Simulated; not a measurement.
# Cu-Ni stack of (100) layers: lattice stability ahead of a resistivity run

Question: is the lattice of Cu-Ni stack of (100) layers stable, and if so, what are its coupling constant and resistivity?

Program: an electronic-structure code. Level of theory: DFT PBEsol, scalar-relativistic, plane waves, PAW. Results are calculated unless marked as measured.

## 1. Set-up

The cell holds 2 atoms: 1 Cu and 1 Ni. Cell: a = 2.489 Å, b = 2.489 Å, c = 12.760 Å, α = 90.0°, β = 90.0°, γ = 90.0°. Vacuum lies along c.

## 2. Relaxing cell and atoms

The structure is brought to rest under this functional.

Contents of input.yaml:

```yaml
crystal:
  lattice:
    - [2.48902, 0.0, 0.0]
    - [0.0, 2.48902, 0.0]
    - [0.0, 0.0, 12.76]
  atoms:
    - { symbol: Cu, position: [0.0, 0.0, 0.43103448] }
    - { symbol: Ni, position: [0.5, 0.5, 0.56896552], spin: 0.62 }
  periodic: [true, true, false]
kpoints:
  mp_grid: { grid: [12, 12, 1] }
hamiltonian:
  xc: pbesol
scf:
  occupations: { method: gaussian, width: 0.1 }
output:
  forces: true
  stress: true
  eigenvalues: true
  populations: true
  write_density: true
  write_potential: true
  elf: true
  volumetric_format: npy
magnetization:
  spin_polarized: true
relax:
  adjacent_minimum: "off"
  f_tol: 0.005
  max_steps: 80
  cell: { stress_2d_tol: 0.02 }
```

Launch:

```sh
$ dft run input.yaml --threads 4 --pin off --max-ram 16384MiB --backend cpu --events-out ev --progress --plain --runs-dir out
```

Numbers of over 12 decimals in the logs are rounded to 6 here.

What it wrote:

```text
Warning: crystal.periodic: the lattice vector that does not repeat stood 0.000° off the slab's normal, 12.760 Å along it as the deck builds it. The run solves the slab on a vector along the normal, 27.320 Å long, with every atom where it was (on the deck's vector they left 11.00 Å outside them, and the widest stretch free of ions among them is 1.76 Å). A fractional position that the run reports is one of the run's ce [...]
crystal.periodic: the lattice vector that does not repeat stood 0.000° off the slab's normal, 12.760 Å along it as the deck builds it. The run solves the slab on a vector along the normal, 27.320 Å long, with every atom where it was (on the deck's vector they left 11.00 Å outside them, and the widest stretch free of ions among them is 1.76 Å). A fractional position that the run reports is one of the run's cell, which [...]
Engine: dft, aarch64-unknown-linux-gnu
Pseudopotentials: kind: paw
Pseudopotential: Cu, paw, valence charge 19, recommended cutoff 420 eV (normal), Cu.paw
Pseudopotential: Ni, paw, valence charge 18, recommended cutoff 420 eV (normal), Ni.paw
Functional definition: PBEsol
  exchange = pbesol_x
  correlation = pbesol_c
Crystal: 2 atoms, lattice volume = 169.253 Å³
Basis set: ecut = 420 eV, 3283 PW (Γ), exchange–correlation on 36×36×384 points (8 copies of the dense FFT grid, shifted against one another)
Bands: 23, of which v1, the nominal top of the filled ones, is band 19 counted from 1 (18 counted from 0)
Symmetry: 8 space group operations
Space group: P4mm (ITA 99), of the structure as read, at distance tolerance 5.5e-5 Å
Magnetic group: BNS 99.163 (UNI 823), of the structure as read, at distance tolerance 5.5e-5 Å
k-points: 28 of 144
Non-local potential: Cu, projectors of the file, l = 0: 3, l = 1: 2, l = 2: 3, l = 3: 1
Non-local potential: Ni, projectors of the file, l = 0: 3, l = 1: 2, l = 2: 3, l = 3: 1
PAW form: soft (Blöchl's): semilocal exchange-correlation on the pseudo side does not see the compensation charge
PAW frozen core: Cu, regenerated for the run's functional, and the local potential with it (the file was generated under x = pbe(κ = 0.804, μ = 0.219515), c = pbe(β = 0.066725))
PAW frozen core: Ni, regenerated for the run's functional, and the local potential with it (the file was generated under x = pbe(κ = 0.804, μ = 0.219515), c = pbe(β = 0.066725))
PAW one-centre angular grid: Cu, 590 points (default); XC on 64 Gauss nodes
PAW one-centre angular grid: Ni, 590 points (default); XC on 64 Gauss nodes
Initial density: superposition of atomic densities (neutral atoms: chi_scale 0, normalization atom)
Starting moments: Σ|m| = 0.62 μB on 1 of 2 sites
Initial wavefunctions: pseudopotential atomic-orbital guess
Functional: x = pbesol(κ = 0.804, μ = 0.123457), c = pbesol(β = 0.046)
SCF iter   1: F=—  HF=-12391.545110 eV  |F-HF|=—  |Δ(HF+E_count)|=         —  Δρ=7.19e-2 (↑5.70e-2 ↓7.19e-2)  dr2=3.22e1  dr2_m=9.11e-2  M=0.641 μB ∫|m|=0.696 μB  β_m=0.30  ethr=3.10e-3  ⟨swp⟩=13.1  Hψ=9774  notcnv=0
Mixer restart at iter 1: flushing history
preconditioner: auto → LDOS  [metal: Δε(μ)=0.017 eV  Ē_g=6.339 eV  σ=0.100 eV  W_gap=0.10  n_scr=18 (ndim 8)  ℏωp=13.1 eV  f_vac=0.790  D(μ)=5.02/eV (n_scr^D=20)]
spin=Collinear: LDOS preconditioning applied to the charge; magnetization (m = ρ↑ − ρ↓) channel mixes plain (no charge-response kernel on spin).
SCF iter   2: F=—  HF=-12390.719743 eV  |F-HF|=—  |Δ(HF+E_count)|=   8.25e-1  Δρ=3.03e-2 (↑2.85e-2 ↓3.03e-2)  dr2=9.27e0  dr2_m=8.27e-3  M=0.604 μB ∫|m|=0.660 μB  β_m=0.34  ethr=3.10e-3  ⟨swp⟩=3.3  Hψ=3290  notcnv=0  defer=15
SCF iter   3: F=—  HF=-12391.352845 eV  |F-HF|=—  |Δ(HF+E_count)|=   6.33e-1  Δρ=2.45e-2 (↑2.27e-2 ↓2.45e-2)  dr2=4.59e0  dr2_m=8.88e-3  M=0.647 μB ∫|m|=0.712 μB  β_m=0.33  ethr=3.10e-3  ⟨swp⟩=3.2  Hψ=3014  notcnv=0  defer=18
SCF iter   4: F=—  HF=-12391.723297 eV  |F-HF|=—  |Δ(HF+E_count)|=   3.70e-1  Δρ=9.17e-3 (↑9.17e-3 ↓5.80e-3)  dr2=5.42e-1  dr2_m=6.27e-3  M=0.587 μB ∫|m|=0.681 μB  β_m=0.53  ethr=3.10e-3  ⟨swp⟩=2.9  Hψ=2467  notcnv=0  defer=18
SCF iter   5: F=—  HF=-12391.881926 eV  |F-HF|=—  |Δ(HF+E_count)|=   1.59e-1  Δρ=3.03e-3 (↑2.01e-3 ↓3.03e-3)  dr2=1.92e-2  dr2_m=3.18e-3  M=0.533 μB ∫|m|=0.643 μB  β_m=0.62  ethr=1.46e-3  ⟨swp⟩=2.6  Hψ=2245  notcnv=0  defer=20
SCF iter   6: F=—  HF=-12391.896596 eV  |F-HF|=—  |Δ(HF+E_count)|=         —  Δρ=2.23e-3 (↑2.23e-3 ↓2.13e-3)  dr2=1.40e-2  dr2_m=1.81e-3  M=0.512 μB ∫|m|=0.620 μB  β_m=0.62  ethr=5.20e-5  ⟨swp⟩=3.6  Hψ=3294  notcnv=0  defer=21
SCF iter   7: F=—  HF=-12391.896524 eV  |F-HF|=—  |Δ(HF+E_count)|=   7.27e-5  Δρ=8.11e-4 (↑7.09e-4 ↓8.11e-4)  dr2=9.19e-4  dr2_m=5.60e-4  M=0.510 μB ∫|m|=0.612 μB  β_m=0.69  ethr=3.78e-5  ⟨swp⟩=2.5  Hψ=2258  notcnv=0  defer=21
SCF iter   8: F=—  HF=-12391.897276 eV  |F-HF|=—  |Δ(HF+E_count)|=   7.52e-4  Δρ=7.79e-4 (↑7.79e-4 ↓3.79e-4)  dr2=1.04e-3  dr2_m=2.64e-4  M=0.505 μB ∫|m|=0.605 μB  β_m=0.67  ethr=2.48e-6  ⟨swp⟩=3.2  Hψ=3070  notcnv=0  defer=21
SCF iter   9: F=—  HF=-12391.896996 eV  |F-HF|=—  |Δ(HF+E_count)|=   2.80e-4  Δρ=2.94e-4 (↑1.45e-4 ↓2.94e-4)  dr2=2.80e-4  dr2_m=3.85e-5  M=0.500 μB ∫|m|=0.597 μB  β_m=0.83  ethr=2.48e-6  ⟨swp⟩=2.4  Hψ=2162  notcnv=0  defer=21
SCF iter  10: F=—  HF=-12391.897070 eV  |F-HF|=—  |Δ(HF+E_count)|=   7.34e-5  Δρ=5.05e-5 (↑5.05e-5 ↓4.12e-5)  dr2=7.03e-6  dr2_m=1.91e-6  M=0.498 μB ∫|m|=0.593 μB  β_m=0.81  ethr=7.56e-7  ⟨swp⟩=2.5  Hψ=1980  notcnv=0  defer=21
SCF iter  11: F=—  HF=-12391.897076 eV  |F-HF|=—  |Δ(HF+E_count)|=   5.87e-6  Δρ=2.73e-5 (↑6.41e-6 ↓2.73e-5)  dr2=9.83e-7  dr2_m=2.58e-7  M=0.499 μB ∫|m|=0.595 μB  β_m=0.90  ethr=1.90e-8  ⟨swp⟩=3.1  Hψ=2481  notcnv=0  defer=21
SCF iter  12: F=—  HF=-12391.897077 eV  |F-HF|=—  |Δ(HF+E_count)|=   1.52e-6  Δρ=5.49e-6 (↑5.25e-6 ↓5.49e-6)  dr2=3.80e-7  dr2_m=1.05e-8  M=0.499 μB ∫|m|=0.595 μB  β_m=0.85  ethr=2.66e-9  ⟨swp⟩=3.1  Hψ=2297  notcnv=0  defer=21
SCF iter  13: F=—  HF=-12391.897077 eV  |F-HF|=—  |Δ(HF+E_count)|=   1.37e-7  Δρ=2.99e-6 (↑1.62e-6 ↓2.99e-6)  dr2=2.26e-8  dr2_m=7.49e-9  M=0.499 μB ∫|m|=0.595 μB  β_m=0.77  ethr=1.03e-9  ⟨swp⟩=1.7  Hψ=1581  notcnv=0  defer=21
SCF iter  14: F=-12391.897077 eV  HF=-12391.897077 eV  |F-HF|=6.71e-9  |Δ(HF+E_count)|=   2.57e-8  Δρ=1.09e-6 (↑1.09e-6 ↓1.08e-6)  dr2=2.36e-9  dr2_m=6.43e-10  M=0.499 μB ∫|m|=0.595 μB  ethr=6.11e-11  ⟨swp⟩=15.9  Hψ=12666  notcnv=0
SCF 1 converged in 14 iterations: F = -12391.897077 eV  dr2 = 2.36e-9
[...]
relax step   5: F+E_penalty+E_count = -12392.03848851 eV  Δ(F+E_penalty+E_count) = -1.364e-5 eV  max|allowed force component| = 2.246e-3 eV/Å  Δτ_max = 0.0005 Å  P = +0.006 N/m  Ω = 151.442 Å³  energy of the carried Pulay correction = +1.343e-3 eV  fix = [c, alpha, beta]  reactions: c +0.000 N/m  (9 SCF iters, dr2 threshold 6.62e-9 eV, accepted)
[...]
relax step   6: F+E_penalty+E_count = -12392.03664445 eV  Δ(F+E_penalty+E_count) = +1.844e-3 eV  max|allowed force component| = 2.648e-3 eV/Å  Δτ_max = 0.0000 Å  P = +0.024 N/m  Ω = 151.442 Å³  fix = [c, alpha, beta]  reactions: c +0.000 N/m  stress off target by 2.37e-2 N/m on what of the cell is left free  SCF on the basis re-selected at this cell (its energy is not comparable with the rows above)  (14 SCF iters)
[...]
relax step   7: F+E_penalty+E_count = -12392.03664300 eV  Δ(F+E_penalty+E_count) = +1.450e-6 eV  max|allowed force component| = 5.803e-6 eV/Å  Δτ_max = 0.0001 Å  P = +0.001 N/m  Ω = 151.472 Å³  energy of the carried Pulay correction = -2.622e-6 eV  fix = [c, alpha, beta]  reactions: c +0.000 N/m  (9 SCF iters, dr2 threshold 1.01e-9 eV, accepted)
iter 1 solved again at ethr=6.62e-6 eV; its pass at ethr=3.10e-3 eV (dr2=2.45e-3 eV) is discarded
SCF iter   1: F=—  HF=-12392.036648 eV  |F-HF|=—  |Δ(HF+E_count)|=         —  Δρ=2.43e-6 (↑2.17e-6 ↓2.43e-6)  dr2=2.86e-8  dr2_m=1.61e-9  M=0.383 μB ∫|m|=0.444 μB  β_m=0.65  ethr=6.62e-6  ⟨swp⟩=4.1  Hψ=12823  notcnv=0
eigensolver tolerance schedule: the retry pair's looser diagonalisation over-reported the residual by 85600.10 of it (diagonalisation noise at an unbounded share of the residual, at the tolerance the schedule requests for it); recorded, not acted on — ethr = c·dr2/N_el stays at c = 1.0e-1
spin=Collinear: LDOS preconditioning applied to the charge; magnetization (m = ρ↑ − ρ↓) channel mixes plain (no charge-response kernel on spin).
SCF iter   2: F=—  HF=-12392.036646 eV  |F-HF|=—  |Δ(HF+E_count)|=   1.75e-6  Δρ=3.50e-6 (↑3.50e-6 ↓2.30e-6)  dr2=1.61e-8  dr2_m=2.26e-9  M=0.383 μB ∫|m|=0.444 μB  β_m=0.29  ethr=7.73e-11  ⟨swp⟩=7.0  Hψ=5899  notcnv=0
SCF iter   3: F=—  HF=-12392.036646 eV  |F-HF|=—  |Δ(HF+E_count)|=   5.14e-9  Δρ=1.50e-6 (↑1.50e-6 ↓1.14e-6)  dr2=2.28e-9  dr2_m=1.08e-9  M=0.383 μB ∫|m|=0.444 μB  β_m=0.40  ethr=4.35e-11  ⟨swp⟩=3.0  Hψ=2465  notcnv=0
SCF iter   4: F=—  HF=-12392.036646 eV  |F-HF|=—  |Δ(HF+E_count)|=   8.25e-9  Δρ=7.43e-7 (↑7.18e-7 ↓7.43e-7)  dr2=1.01e-9  dr2_m=4.10e-10  M=0.383 μB ∫|m|=0.444 μB  β_m=0.70  ethr=6.17e-12  ⟨swp⟩=2.8  Hψ=2430  notcnv=0
SCF iter   5: F=—  HF=-12392.036646 eV  |F-HF|=—  |Δ(HF+E_count)|=   3.18e-9  Δρ=4.59e-7 (↑4.59e-7 ↓3.28e-7)  dr2=2.93e-10  dr2_m=9.57e-11  M=0.383 μB ∫|m|=0.444 μB  β_m=0.63  ethr=2.73e-12  ⟨swp⟩=2.2  Hψ=1913  notcnv=0
SCF iter   6: F=—  HF=-12392.036646 eV  |F-HF|=—  |Δ(HF+E_count)|=  1.87e-10  Δρ=2.34e-7 (↑2.10e-7 ↓2.34e-7)  dr2=1.28e-10  dr2_m=3.09e-11  M=0.383 μB ∫|m|=0.444 μB  β_m=0.81  ethr=1.00e-12  ⟨swp⟩=3.3  Hψ=2578  notcnv=0
SCF iter   7: F=—  HF=-12392.036646 eV  |F-HF|=—  |Δ(HF+E_count)|=  9.09e-11  Δρ=8.91e-8 (↑8.91e-8 ↓8.06e-8)  dr2=2.49e-11  dr2_m=3.99e-12  M=0.383 μB ∫|m|=0.444 μB  β_m=0.90  ethr=1.00e-12  ⟨swp⟩=1.3  Hψ=1399  notcnv=0
SCF iter   8: F=—  HF=-12392.036646 eV  |F-HF|=—  |Δ(HF+E_count)|=  4.37e-11  Δρ=3.22e-8 (↑3.22e-8 ↓2.53e-8)  dr2=1.50e-12  dr2_m=4.63e-13  M=0.383 μB ∫|m|=0.444 μB  β_m=0.95  ethr=1.00e-12  ⟨swp⟩=1.3  Hψ=1367  notcnv=0
SCF iter   9: F=-12392.036646 eV  HF=-12392.036646 eV  |F-HF|=0.00e0  |Δ(HF+E_count)|=  7.09e-11  Δρ=8.43e-9 (↑8.36e-9 ↓8.43e-9)  dr2=2.38e-13  dr2_m=1.99e-14  M=0.383 μB ∫|m|=0.444 μB  ethr=1.00e-12  ⟨swp⟩=10.2  Hψ=8962  notcnv=0
SCF 8 converged in 9 iterations: F = -12392.036646 eV  dr2 = 2.38e-13
relax step   8: F+E_penalty+E_count = -12392.03664591 eV  Δ(F+E_penalty+E_count) = -2.910e-6 eV  max|allowed force component| = 4.885e-6 eV/Å  Δτ_max = 0.0000 Å  P = +0.001 N/m  Ω = 151.472 Å³  fix = [c, alpha, beta]  reactions: c +0.000 N/m  stress off target by 8.55e-4 N/m on what of the cell is left free  SCF on the basis re-selected at this cell (its energy is not comparable with the rows above)  (9 SCF iters)
basis re-selected at this cell: Δ(F+E_penalty+E_count) = -2.910e-6 eV, ΔP = -0.000 N/m vs the last step (what re-selecting the basis moved, of the pressure what is left beyond the Pulay correction that the steps carried, after the strain that the cell walked since its last selection, with what the two solves' SCF thresholds leave and, on support functions, any second-order correction that the steps lacked; it is no m [...]
WARN: The output density's exchange-correlation potential varies sharply where the density is thin. Do not read a vacuum level from v_tot or v_xc, or from such a field of the output density. On a cell that repeats whose density bears no net charge and no dipole along the vacuum's axis use v_es (v_loc + v_h of the components); under efield.dipole_correction with no amplitude use v_es + v_field, which holds any externa [...]
SCF converged after 9 iterations
Magnetization: 0.3826 μB (18.6913 up, 18.3087 down)
Absolute magnetization: 0.4451 μB (∫|ρ↑−ρ↓|, with the PAW one-centre terms)
Spin contamination: 0.0082 ħ² per cell (⟨S²⟩ above its minimum at these occupations)
Per-site moments (μB) at R_I (Å): [(0.00746912, 0.971293), (0.398732, 0.971293)]
Free energy (F): -12392.036646 eV
Harris-Foulkes:  -12392.036646 eV  (|F-HF|=0.00e0)
Internal energy: -12392.020072 eV  (E = F + TS)
E sigma→0 (E₀):  -12392.028359 eV
Entropy (-TS):   -0.016574 eV (-8.287 meV/atom)
Fermi energy:    -5.097571 eV
--- Per-component energies (eV) ---
  E_band       = -1460.146179
  E_kinetic    = 583.924303
  E_local      = -135272.966926  (includes V_loc(G=0)·N_el)
  E_nonlocal   = 1034.348306
  E_hartree    = 66699.353527
  E_xc         = -171.606955
  E_vxc        = -222.167864  (∫ρ·V_xc dr)
  E_paw        = -3226.243325  (= ΣΔE_a)
  E_vpaw       = -981.991826  (= ΣTr[D̂ρ^β])
  E_aug_tail   = 0.000752  (compensation charges beyond the density's cutoff)
  E_ewald      = 57960.766754
  E_core_change = 0.403491  (= ΣΔE_core)
  E_smearing   = -0.016574  (= −TS)
  E_closure    = 0.000000  (closes the sum)
  Σ components = -12392.036646   (vs F -12392.036646, Δ=0.00e0)
--- Forces (eV/Å), atoms counted from 1 ---
  atom   1  Cu    -0.00000000    -0.00000000     0.00000468
  atom   2  Ni     0.00000000     0.00000000    -0.00000509
  max |Σ_I F_I| component: 4.07e-7 eV/Å
--- 2D stress c σ (N/m, compression-positive) ---
        0.000855       0.000000       0.000000
        0.000000       0.000855       0.000000
        0.000000       0.000000       0.000000
  P = ½ c Tr σ = 0.0009 N/m
--- Band table (eV; the first three rows and the last of 56) ---
  k-point 0 ↑: bands = [... 15 lower, -6.4393, -6.4037, -5.5258, -5.5258, -5.3630, -4.3181, -0.3437, 0.0485]
  k-point 1 ↑: bands = [... 15 lower, -6.4717, -6.2508, -5.8215, -5.5173, -5.4233, -3.8285, -0.1614, 0.2418]
  k-point 2 ↑: bands = [... 15 lower, -6.6457, -6.3284, -5.7189, -5.6003, -5.4820, -2.8618, 0.3833, 0.8193]
  k-point 27 ↓: bands = [... 15 lower, -5.7841, -5.2115, -4.2212, 0.1579, 0.1579, 4.9642, 4.9642, 5.9173]
--- Relaxed structure (6 steps of the walk, 6 accepted, 2 SCFs on fresh bases) ---
  F+E_penalty+E_count = -12392.03664591 eV   max|allowed force component| = 4.885e-6 eV/Å   (the final SCF, on the basis selected at the relaxed cell)
  cell:  # Å, volume = 151.4724 Å³
    - [2.354651, 0, 0]
    - [0, 2.354651, 0.0]
    - [0, 0.0, 27.3200001408]
  atoms:
    - { symbol: Cu, position: [0, 0, 0.200405] }
    - { symbol: Ni, position: [0.5, 0.5, 0.266652] }
--- Löwdin populations: 2 sites ---
  site symbol       q [e]    m [muB]
     0     Cu     18.7872     0.0110
     1     Ni     17.8616     0.3937
  spilling = 0.009492 (of n_electrons = 37.000000)
```

The job ended after 83 s (4 threads of Arm Neoverse V1, shared host; peak memory 0.6 GiB; 5.3 min of CPU time).

The steps of the relaxation:

```tsv
step	energy less that of the first step (eV)	largest force component (eV/Å)	volume (Å³)
1	0.0000	0.4324	169.25
2	-0.0828	0.1739	162.79
3	-0.1327	0.2028	148.25
4	-0.1414	0.0072	151.52
5	-0.1414	0.0022	151.44
6*	-0.1396	0.0026	151.44
7	-0.1396	0.0000	151.47
8*	-0.1396	0.0000	151.47
```

Relaxation steps marked * repeat the geometry before them on a plane-wave basis chosen anew for their cell, so energy and pressure can jump there.

Forces are held to the 8 operations that the run works with; a distortion that breaks them can't arise in this run.

```tsv
cell as run	before	after	change
a (Å)	2.489	2.355	-5.4 %
b (Å)	2.489	2.355	-5.4 %
```

The atoms that moved most (Å, along periodic axes as changes of fractional coordinates times the final cell, across vacuum about the mean position):

```tsv
atom	dx	dy	dz	length
Cu1	0.000	0.000	-0.025	0.025
Ni2	0.000	0.000	0.025	0.025
```

The relaxed structure:

```cif
data_structure
_symmetry_space_group_name_H-M 'P 1'
_symmetry_Int_Tables_number 1
_cell_length_a 2.3547
_cell_length_b 2.3547
_cell_length_c 27.3200
_cell_angle_alpha 90.000
_cell_angle_beta 90.000
_cell_angle_gamma 90.000
_cell_volume 151.47
loop_
_atom_site_label
_atom_site_type_symbol
_atom_site_fract_x
_atom_site_fract_y
_atom_site_fract_z
_atom_site_occupancy
Cu1 Cu 0.00000 0.00000 0.20041 1
Ni2 Ni 0.50000 0.50000 0.26665 1
```

Numbers from this step:

```
magnetization          : 0.3826 μB
absolute magnetization : 0.4451 μB
site moments           : 0.007469, 0.3987 μB
metallic on mesh       : yes
gap on the k-mesh      : 0 eV
```

Spin density in the ca plane at fractional y = 0.000, with atoms of Cu within 0.2 Å of it.

Values in units of 1e-2 e/Å³, 5 rows by 16 columns, each cell a mean:
```
 0.0  0.0  0.0  0.0 -0.1  1.3 -0.1 -0.3 -0.2  0.0  0.0  0.0  0.0  0.0  0.0  0.0
 0.0  0.0  0.0  0.0 -0.1 -0.1 -0.2 -0.2 -0.2  0.0  0.0  0.0  0.0  0.0  0.0  0.0
 0.0  0.0  0.0  0.0 -0.1 -0.2 -0.3 -0.1 -0.2  0.0  0.0  0.0  0.0  0.0  0.0  0.0
 0.0  0.0  0.0  0.0 -0.1  0.2 -0.2 -0.3 -0.2  0.0  0.0  0.0  0.0  0.0  0.0  0.0
 0.0  0.0  0.0  0.0 -0.1  2.3 -0.1 -0.4 -0.2  0.0  0.0  0.0  0.0  0.0  0.0  0.0
```
Columns run along c (16.0 Å, from fractional 0.00 to 0.59 of the cell), rows up along a (2.4 Å). Atoms in or near the plane, at fractional coordinates: Cu at (0.20, 0.00).

ELF in the ca plane at fractional y = 0.000, with atoms of Cu within 0.2 Å of it. It is the smooth field of the valence electrons, not physical close to the nuclei.

Ten even steps from '0' (0.00) to '9' (0.87), each cell a mean:
```
00000000001112584223333211000000000000000000
00000000001112332223333211000000000000000000
00000000001222222232223221000000000000000000
00000000001222222332223221000000000000000000
00000000001222222232223221000000000000000000
00000000001112222222233221000000000000000000
00000000001112463223333211000000000000000000
00000000001112795223333211000000000000000000
```
Columns run along c (16.0 Å, from fractional 0.00 to 0.59 of the cell), rows up along a (2.4 Å). Atoms in or near the plane, at fractional coordinates: Cu at (0.20, 0.00).

Valence density in the ca plane at fractional y = 0.000, with atoms of Cu within 0.2 Å of it. It is the smooth field of the valence electrons, not physical close to the nuclei.

Ten steps, logarithmic in the rise over the least value, from '0' (0 e/Å³) to '9' (55 e/Å³), each cell a mean:
```
00000000000003786200000000000000000000000000
00000000000002454100000000000000000000000000
00000000000000121100000000000000000000000000
00000000000000111001100000000000000000000000
00000000000000111001100000000000000000000000
00000000000001342100000000000000000000000000
00000000000003685200000000000000000000000000
00000000000004897200000000000000000000000000
```
Columns run along c (16.0 Å, from fractional 0.00 to 0.59 of the cell), rows up along a (2.4 Å). Atoms in or near the plane, at fractional coordinates: Cu at (0.20, 0.00).

[end of part 1 of 3]

[Logs are printed without paths, hosts, clocks, repeated set-up lines and the standing remarks that a program may print on its own settings, such as how far it seeks lower states.]

[Hosts, paths, dates, database ids (printed as entryN), source tags and the programs' standing remarks are cut or masked in the printed files.]
